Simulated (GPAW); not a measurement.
Records of electronic-structure calculations.

**Screening of a field by Mo2CCl2 MXene monolayer**

The cell holds 5 atoms: 2 Cl, 2 Mo and 1 C. Cell: a = 3.356 Å, b = 3.356 Å, c = 19.407 Å, α = 90.0°, β = 90.0°, γ = 120.0°. Vacuum lies along c.

```
method                                         : GPAW, PAW setups; slab in vacuum (and 2 further levels or steps)
program                                        : GPAW 26.7.0
settings of one run                            : mode pw, cutoff 500 eV, PBE, k mesh (12, 12), fermi-dirac smearing, smearing width 0.05 eV, nbands 160, dipole on, probe 4.8 Å, vac 7 Å
cost                                           : 10 runs, 33 min in all on 1 thread of AMD EPYC 9B14 (Zen 4), shared host (the runs of this entry)
notes                                          : This run has no spin polarisation, although Mo can carry a moment. The layer’s cell and atoms come from the relaxation; spin-orbit coupling and temperature are left out.
work function, both faces                      : 4.50 eV
dipole along the normal                        : -1.4e-4 e Å
induced dipole per field                       : 0.373 e Å per V/Å
out-of-plane polarisability per area, α/(ε0 A) : 6.91 Å
```

The field induces 0.373 e Å per V/Å, a polarisable thickness α/(ε0 A) of 6.91 Å beside 5.41 Å between the outermost nuclei. A perfect conductor would give the distance between its two image planes; a dielectric of thickness t gives t(1 - 1/ε). The induced dipole is linear in the field over this range.

[Logs are printed without paths, hosts, clocks, repeated set-up lines and the standing remarks that a program may print on its own settings, such as how far it seeks lower states.]

[Hosts, paths, dates, database ids (printed as entryN), source tags and the programs' standing remarks are cut or masked in the printed files.]
